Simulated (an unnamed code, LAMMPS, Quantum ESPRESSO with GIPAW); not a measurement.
# NMR parameters of a model of borate glass, B16K2O25, part 3 of 3

LAMMPS, the unnamed code and Quantum ESPRESSO with GIPAW; PBE.

So far. Step 3 (Field gradients): Valence density in the bc plane at fractional x = 0.257, with atoms of B and K and O within 0.2 Å of it. It is the smooth field of the valence electrons, not physical close to the nuclei.

### 5. Magnetic response

Level of this step: DFT, PBE, plane-wave PAW (pslibrary 1.0.0 recipes), scalar-relativistic, GIPAW shieldings (Quantum ESPRESSO with GIPAW).

A weak, long-wave magnetic field induces currents, and the field that they make at each nucleus is its shielding.

The input, nmr.in:

```
&inputgipaw
  job = 'nmr'
  prefix = 'x'
  tmp_dir = './tmp/'
  restart_mode = 'from_scratch'
  verbosity = 'low'
  q_gipaw = 0.01
  spline_ps = .true.
  conv_threshold = 1.0d-12
  use_nmr_macroscopic_shape = .false.
  pawproj(1) = .true.
  pawproj(2) = .true.
  pawproj(3) = .true.
/
```

Command:

```bash
> mpirun -np 8 gipaw.x -in nmr.in > nmr.out
```

Output:

```text
[banner, memory and clock lines left out]
[a note of our patched build left out]

     Parallelizing q-star over 1 images

     IMPORTANT: XC functional enforced from input :
     Exchange-correlation= PBE
                           (   1   4   3   4   0   0   0)
     Any further DFT definition will be discarded
     Please, verify this is what you really want

     Check: negative core charge=   -0.000004

     negative rho (up, down):  6.976E-04 0.000E+00
[...]
projs nearly linearly dependent: l=0  n1,n2= 1, 2  s=  0.99585241
[...]
alpha_pv=     55.4786 eV

     spline_ps is .false., expect some extrapolation errors

     q-space interpolation up to    60.00 Rydberg

     GIPAW job: nmr
     NMR macroscopic correction: no
[...]
Computing the magnetic susceptibility     isolve=0    ethr=  0.1000E-11
     Starting from scratch
     k-point #    1 of     1      pool #  1

     End of magnetic susceptibility calculation

     f-sum rule (1st term):
          -204.2493          0.0656          0.0208
             0.0715       -204.3095          0.0238
             0.0246          0.0197       -204.3877

     f-sum rule (2nd term):
            -4.2441          0.0205          0.0031
             0.0210         -4.2255          0.0064
             0.0035          0.0075         -4.2125

     f-sum rule (should be  -208.6026):
          -208.4934          0.0861          0.0240
             0.0926       -208.5350          0.0302
             0.0280          0.0272       -208.6002

[... susceptibilities left out ...]
     Contributions to the NMR chemical shifts: -------------------------------

     Macroscopic shape contribution in ppm:                    0.00
             0.0000          0.0000          0.0000
             0.0000          0.0000          0.0000
             0.0000          0.0000          0.0000

     Core contribution in ppm:

     Atom  1  B   pos: (  0.452870  0.096448  0.438282)  core sigma:         165.26
     Atom  2  B   pos: (  0.195852  0.686773  0.773457)  core sigma:         165.26
     Atom  3  B   pos: (  0.576500  0.112899  0.809915)  core sigma:         165.26
     Atom  4  B   pos: (  0.629288  0.119715  0.238387)  core sigma:         165.26
     Atom  5  B   pos: (  0.545088  0.584597  0.309021)  core sigma:         165.26
[...]
Atom 16  B   pos: (  0.622987  0.545389  0.650840)  core sigma:         165.26
     Atom 17  K   pos: (  0.215412  0.778392  0.348434)  core sigma:        1193.41
     Atom 18  K   pos: ( -0.095608  1.055624  0.053557)  core sigma:        1193.41
     Atom 19  O   pos: (  0.081010  0.401840  0.554121)  core sigma:         271.07
     Atom 20  O   pos: (  0.800068  0.385188  0.163977)  core sigma:         271.07
     Atom 21  O   pos: ( -0.003794  0.631087  0.444900)  core sigma:         271.07
     Atom 22  O   pos: (  0.534707  0.727206  0.372441)  core sigma:         271.07
     Atom 23  O   pos: (  0.442002  0.048247  0.778441)  core sigma:         271.07
[...]
Atom 43  O   pos: (  0.541954  0.330480  0.105794)  core sigma:         271.07

     Bare contribution in ppm:

     Atom  1  B   pos: (  0.452870  0.096448  0.438282)  bare sigma:         -53.93
[...]
Atom  2  B   pos: (  0.195852  0.686773  0.773457)  bare sigma:         -52.21
[...]
Atom  3  B   pos: (  0.576500  0.112899  0.809915)  bare sigma:         -52.01
[...]
Atom  4  B   pos: (  0.629288  0.119715  0.238387)  bare sigma:         -52.76
[...]
Atom  5  B   pos: (  0.545088  0.584597  0.309021)  bare sigma:         -55.01
[...]
Atom 16  B   pos: (  0.622987  0.545389  0.650840)  bare sigma:         -53.50
[...]
Atom 17  K   pos: (  0.215412  0.778392  0.348434)  bare sigma:         126.62
[...]
Atom 19  O   pos: (  0.081010  0.401840  0.554121)  Total sigma:         153.50
[...]
O      19    anisotropy:   -122.99    eta:    0.6889
[...]
Atom 20  O   pos: (  0.800068  0.385188  0.163977)  Total sigma:         165.04
[...]
O      20    anisotropy:   -135.70    eta:    0.5123
[...]
Atom 21  O   pos: ( -0.003794  0.631087  0.444900)  Total sigma:         158.20
[...]
O      21    anisotropy:   -106.45    eta:    0.6580
[...]
Atom 22  O   pos: (  0.534707  0.727206  0.372441)  Total sigma:         146.26
[...]
O      22    anisotropy:   -119.95    eta:    0.2563
[...]
Atom 23  O   pos: (  0.442002  0.048247  0.778441)  Total sigma:         163.89
[...]
O      23    anisotropy:    -89.64    eta:    0.7039
[...]
Atom 24  O   pos: (  0.421665 -0.026199  0.522669)  Total sigma:         151.03
[...]
O      24    anisotropy:   -165.16    eta:    0.9198
[...]
Atom 25  O   pos: (  0.069794  0.163100  0.470139)  Total sigma:         157.36
[...]
O      25    anisotropy:    -92.12    eta:    0.3742
[...]
Atom 26  O   pos: (  0.469166  0.467375  0.371051)  Total sigma:         154.00
[...]
O      26    anisotropy:   -123.21    eta:    0.6479
[...]
Atom 27  O   pos: (  0.685231  0.063879  0.110036)  Total sigma:         172.58
[...]
O      27    anisotropy:   -151.52    eta:    0.8425
[...]
Atom 28  O   pos: (  0.682072  0.102369  0.704533)  Total sigma:         148.41
[...]
O      28    anisotropy:    -85.62    eta:    0.8326
[...]
Atom 29  O   pos: (  0.105088  0.356179  0.294842)  Total sigma:         150.11
[...]
O      29    anisotropy:     57.38    eta:    0.6612
[...]
Atom 30  O   pos: (  0.047910  0.276598  0.053642)  Total sigma:         141.72
[...]
O      30    anisotropy:   -111.13    eta:    0.5725
[...]
Atom 31  O   pos: (  0.171186  0.640508  0.635195)  Total sigma:         181.60
[...]
O      31    anisotropy:   -113.91    eta:    0.6690
[...]
Atom 32  O   pos: (  0.156712  0.825029  0.828721)  Total sigma:         147.78
[...]
O      32    anisotropy:   -155.12    eta:    0.6427
[...]
Atom 33  O   pos: (  0.552525  0.416024  0.616354)  Total sigma:         148.38
[...]
O      33    anisotropy:    141.91    eta:    0.7109
[...]
Atom 34  O   pos: ( -0.076313  0.560462  0.689703)  Total sigma:         152.14
[...]
O      34    anisotropy:   -126.77    eta:    0.8979
[...]
Atom 35  O   pos: (  0.621206  0.604887  0.785061)  Total sigma:         140.41
[...]
O      35    anisotropy:   -120.04    eta:    0.8561
[...]
Atom 36  O   pos: (  0.622602  0.574431  0.185833)  Total sigma:         125.02
[...]
O      36    anisotropy:   -162.97    eta:    0.5620
[...]
Atom 37  O   pos: (  0.503585  0.060264  0.299669)  Total sigma:         148.86
[...]
O      37    anisotropy:   -104.15    eta:    0.9534
[...]
Atom 38  O   pos: ( -0.249028  0.932151  0.620222)  Total sigma:         158.01
[...]
O      38    anisotropy:   -147.86    eta:    0.4873
[...]
Atom 39  O   pos: (  0.268753  0.607704  0.878069)  Total sigma:         136.33
[...]
O      39    anisotropy:     63.70    eta:    0.7925
[...]
Atom 40  O   pos: (  0.292334  0.259674  0.138092)  Total sigma:         151.85
[...]
O      40    anisotropy:     89.78    eta:    0.8203
[...]
Atom 41  O   pos: (  0.716882  0.199957  0.329442)  Total sigma:         153.83
[...]
O      41    anisotropy:    102.91    eta:    0.2757
[...]
Atom 42  O   pos: (  0.427691  0.234713  0.486916)  Total sigma:         168.17
[...]
O      42    anisotropy:   -137.24    eta:    0.6172
[...]
Atom 43  O   pos: (  0.541954  0.330480  0.105794)  Total sigma:         161.39
[...]
O      43    anisotropy:   -138.86    eta:    0.6179
[...]
```

Hardware: 8 MPI ranks of Arm Neoverse N1, shared host.

This build of gipaw.x prints that it isn't audited and that its numbers are no references by themselves.

The f-sum rule, a check on cutoff and mesh, is missed by at most 0.11 electrons on its diagonal, or 0.003 an atom. Its off-diagonal terms don't vanish on a single k-point.

### 6. NMR parameters atom by atom

A spectrum shows classes of sites and no single atoms, so each atom is labelled by its neighbours.

Shifts follow from reference lines fitted to measured solids with this functional and these files. 11B: δ = (94.1 − σ) / 0.982, zero at BF3·OEt2, fitted to 4 measured sites in BN, Ca(BH4)2, CaB2Si2O8 and Na2Al2B2O7, with a scatter of 0.18 ppm (standard error over the points kept). Those crystals were relaxed in atoms and cell by the unnamed code on the PAW set used for this model (soft_2). The σ that goes into the line is σ_iso plus the shape term of a spherical sample, 6.9 ppm here. NaBH4 (an ordered model of a disordered phase, 8 ppm off the line) was left out of the boron fit.

The shieldings hold no macroscopic shape term. Neighbours count within bond cut-offs, each next neighbour once, also across a shared edge; Qn counts bridges to any network cation, and angles are those at anions between two network cations; modifiers count anions within a fixed reach (Li 2.6, Na and Ca 3.0, Sr 3.2, Ba 3.4, K 3.45 Å to O), and bonds to H stay out of an anion's mean; (×n) marks like atoms. Qn is a tetrahedron with n bridging anions; a number in brackets is a coordination number. C_Q is for 11B, 17O and 39K.

```csv
atom,surroundings,further,mean bond (Å),bridge angle (°),σ_iso (ppm),span (ppm),δ_iso (ppm),C_Q (MHz),η_Q
B1,B[3],next 3 B,1.380,133,73.1,11.0,14.3,2.54,0.05
B2,B[3],next 3 B,1.377,138,75.5,34.5,11.9,2.49,0.29
B3,B[3],next 3 B,1.374,130,75.5,5.7,11.9,2.18,0.15
B4,B[3],next 3 B,1.379,132,75.1,12.2,12.3,2.36,0.21
B5,B[3],next 3 B,1.387,125,70.9,35.4,16.6,2.47,0.46
B6,B[3],next 3 B,1.378,132,74.2,33.6,13.3,2.21,0.45
B7,B[3],next 3 B,1.376,135,74.8,35.2,12.6,2.57,0.46
B8,B[3],next 3 B,1.378,136,75.7,12.6,11.7,2.36,0.13
B9,B[4],next 4 B,1.480,129,88.0,6.0,-0.9,0.34,0.96
B10,B[3],next 3 B,1.375,141,77.4,36.9,10.0,2.13,0.56
B11,B[3],next 3 B,1.381,129,72.2,13.9,15.3,2.60,0.16
B12,B[4],next 4 B,1.480,131,89.1,7.6,-1.9,-0.34,0.05
B13,B[3],next 3 B,1.376,135,72.6,7.8,14.8,2.70,0.04
B14,B[3],next 3 B,1.376,127,74.8,17.0,12.6,2.38,0.01
B15,B[3],next 3 B,1.374,128,72.1,22.9,15.4,2.35,0.39
B16,B[3],next 3 B,1.376,130,73.2,28.3,14.2,2.42,0.35
K17,K[8],-,3.062,-,1235.9,37.4,-,-3.40,0.02
K18,K[8],-,2.987,-,1228.4,26.0,-,-2.48,0.25
O19,bridging B-O-B,near 1 K,1.418,135,153.5,-,-,-6.00,0.54
O20,bridging B-O-B,-,1.410,129,165.0,-,-,-5.98,0.49
O21,bridging B-O-B,near 1 K,1.414,130,158.2,-,-,-5.87,0.12
O22,bridging B-O-B,near 1 K,1.407,110,146.3,-,-,-5.30,0.98
O23,bridging B-O-B,near 2 K,1.405,116,163.9,-,-,-5.62,0.73
O24,bridging B-O-B,near 1 K,1.379,133,151.0,-,-,-6.14,0.86
O25,bridging B-O-B,near 1 K,1.382,148,157.4,-,-,-6.48,0.40
O26,bridging B-O-B,-,1.386,137,154.0,-,-,-6.67,0.77
O27,bridging B-O-B,near 1 K,1.369,146,172.6,-,-,-6.79,0.63
O28,bridging B-O-B,-,1.382,129,148.4,-,-,-5.84,0.46
O29,bridging B-O-B,-,1.373,140,150.1,-,-,-6.64,0.31
O30,bridging B-O-B,near 1 K,1.380,144,141.7,-,-,-6.63,0.82
O31,bridging B-O-B,near 1 K,1.420,127,181.6,-,-,-6.58,0.98
O32,bridging B-O-B,near 1 K,1.384,139,147.8,-,-,-6.02,0.83
O33,bridging B-O-B,-,1.377,129,148.4,-,-,-5.82,0.47
O34,bridging B-O-B,-,1.405,131,152.1,-,-,-6.44,0.77
O35,bridging B-O-B,near 1 K,1.407,135,140.4,-,-,-5.63,0.43
O36,bridging B-O-B,near 1 K,1.414,128,125.0,-,-,-5.11,0.36
O37,bridging B-O-B,near 1 K,1.389,123,148.9,-,-,-5.61,0.38
O38,bridging B-O-B,near 1 K,1.393,125,158.0,-,-,6.61,0.89
O39,bridging B-O-B,-,1.375,148,136.3,-,-,-6.55,0.11
O40,bridging B-O-B,near 1 K,1.397,121,151.8,-,-,-6.08,0.62
O41,bridging B-O-B,-,1.383,126,153.8,-,-,-5.59,0.08
O42,bridging B-O-B,-,1.375,142,168.2,-,-,-6.92,0.83
O43,bridging B-O-B,-,1.424,125,161.4,-,-,-5.84,0.19
```

Gathered by surroundings (P_Q = |C_Q| (1 + η²/3)^½):

```csv
nucleus,surroundings,atoms,scale,mean (ppm),range (ppm),mean P_Q (MHz)
11B,B[3],14,δ_iso,13.3,10.0 to 16.6,2.45
11B,B[4],2,δ_iso,-1.4,-1.9 to -0.9,0.36
17O,bridging B-O-B,25,σ_iso,153.4,125.0 to 181.6,6.50
39K,K[8],2,σ_iso,1232.1,1228.4 to 1235.9,2.96
```

Simulated spectrum: 11B fast MAS, 7.05 T (96.3 MHz), central transition to second order, lines broadened by 1.2 ppm; rigid lattice, with dipolar and J couplings and satellite transitions left out.

δ (ppm), intensity and a bar:
```
     21.6       0.00 
     19.8       0.00 
     18.0       0.00 
     16.2       0.00 
     14.4       0.01 
     12.6       0.04 #
     10.8       0.09 ###
      9.0       0.19 ######
      7.2       0.46 ##############
      6.6       0.49 ###############
      5.4       0.47 ##############
      3.6       0.44 #############
      1.8       0.40 ############
      0.0       0.42 #############
     -1.8       1.00 ##############################
     -3.6       0.39 ############
     -5.4       0.39 ############
     -7.2       0.40 ############
     -8.9       0.35 ##########
    -10.7       0.35 ###########
    -12.5       0.29 #########
    -14.3       0.16 #####
    -16.1       0.12 ####
    -17.9       0.07 ##
    -19.7       0.06 ##
    -21.5       0.05 #
    -23.3       0.03 #
    -25.1       0.03 #
    -26.9       0.02 
    -28.7       0.01 
    -30.5       0.01 
    -32.3       0.01 
    -34.1       0.00 
    -35.9       0.00 
    -37.7       0.00 
    -39.5       0.00 
    -41.2       0.00
```

Well-separated maxima, weaker and overlapping ones left out (ppm: height): 6.6: 0.49, -1.8: 1.00.

### 7. Results

```json
{
 "non-bridging anions per network cation": "0.00",
 "share of four-coordinate boron": "2 of 16",
 "11B, B with 3 neighbours": "14 atoms, mean δ_iso 13.3 ppm, mean P_Q 2.45 MHz",
 "11B, B with 4 neighbours": "2 atoms, mean δ_iso -1.4 ppm, mean P_Q 0.36 MHz",
 "17O, bridging B-O-B": "25 atoms, mean σ_iso 153.4 ppm, mean P_Q 6.50 MHz",
 "39K, K with 8 neighbours": "2 atoms, mean σ_iso 1232.1 ppm, mean P_Q 2.96 MHz"
}
```

**Reading.** The 43 atoms fall into 4 classes of surroundings; 11B covers δ_iso -1.9 to 16.6 ppm over B[3] and B[4]. Higher coordination shields B: the mean shift drops by 15 ppm for each further neighbour. Planar BO3 has the far larger coupling (P_Q 2.4 against 0.4 MHz), which broadens its line and pulls it towards the narrow BO4 line, the more so the weaker the magnet. The cell grew by 1.9 % in volume. Not shown: 1 further run without a result: gipaw.x (mixing far too strong) reached its time limit. A cell this small, quenched at 100 K/ps, samples local units but gives no reliable shares of them. Strain and the lack of motion tend to raise the couplings of tetrahedral and modifier sites above measured ones. In tests on four oxide crystals this set-up gave field gradients 2 to 6 % above those of a second PAW code at oxygen, and 10 % below at Al in corundum. The response used a single k-point, (¼, ¼, ¼). In tests on three oxide cells of about 25 atoms that left errors of 1 to 3.5 ppm on Si and Al, under 1 ppm on B, Li and H and 5 to 12 ppm on O (r.m.s., against a shifted 2×2×2 mesh); other nuclei were not tested. Spans missed by up to 10 ppm on Si and Al and by tens of ppm on O, so none are given for anions.

[Banner, clock, file and message-heading lines were taken out of the pw.x and gipaw.x logs.]

[Logs are printed without paths, hosts, clocks, repeated set-up lines and the standing remarks that a program may print on its own settings, such as how far it seeks lower states.]

[Hosts, paths, dates, database ids (printed as entryN), source tags and the programs' standing remarks are cut or masked in the printed files.]

[Where a shifted k mesh is named, it is that of the shielding runs; field gradients and relaxations by the unnamed code can have run on the unshifted mesh.]

[This study's Quantum ESPRESSO runs used a patched development version (8.0dev).]
